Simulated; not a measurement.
Entries from a set of simulations; values are calculated unless marked as measured.

```cif
data_cati2zn2
_symmetry_space_group_name_H-M 'I4/mmm'
_symmetry_Int_Tables_number 139
_cell_length_a 4.7023
_cell_length_b 4.7023
_cell_length_c 9.8740
_cell_angle_alpha 90.000
_cell_angle_beta 90.000
_cell_angle_gamma 90.000
_cell_volume 218.33
loop_
_atom_site_label
_atom_site_type_symbol
_atom_site_symmetry_multiplicity
_atom_site_Wyckoff_symbol
_atom_site_fract_x
_atom_site_fract_y
_atom_site_fract_z
_atom_site_occupancy
Zn1 Zn 4 d 0.50000 0.00000 0.25000 1
Ti1 Ti 4 e 0.50000 0.50000 0.14391 1
Ca1 Ca 2 a 0.00000 0.00000 0.00000 1
_calc_subject 'CaTi2Zn2, from a guessed structure to a relaxed one'
_calc_method 'DFT, PBE, plane-wave PAW, files of the set soft_1, scalar-relativistic, no spin, cell and ions relaxed at zero pressure; PAW set soft_1'
_calc_program 'unnamed code'
_calc_settings 'cutoff 420 eV, 9×9×9 k-mesh, Fermi-Dirac occupations, smearing width 0.05 eV, PAW set soft 1'
_calc_cost '1 run, 35 s in all on 4 threads of AMD EPYC 7R13 (Zen 3), shared host (the runs of this entry)'
_calc_notes 'The runs have no spin, and magnetism wasn’t tested.'
_calc_space_group_relaxed 'I4/mmm'
_calc_conventional_cell 'a = 4.702, b = 4.702, c = 9.874 Å; α = 90.0°, β = 90.0°, γ = 90.0°'
_calc_volume_per_atom '21.83 Å³ (guess 18.85)'
```

[Logs are printed without paths, hosts, clocks, repeated set-up lines and the standing remarks that a program may print on its own settings, such as how far it seeks lower states.]

[Hosts, paths, dates, database ids (printed as entryN), source tags and the programs' standing remarks are cut or masked in the printed files.]
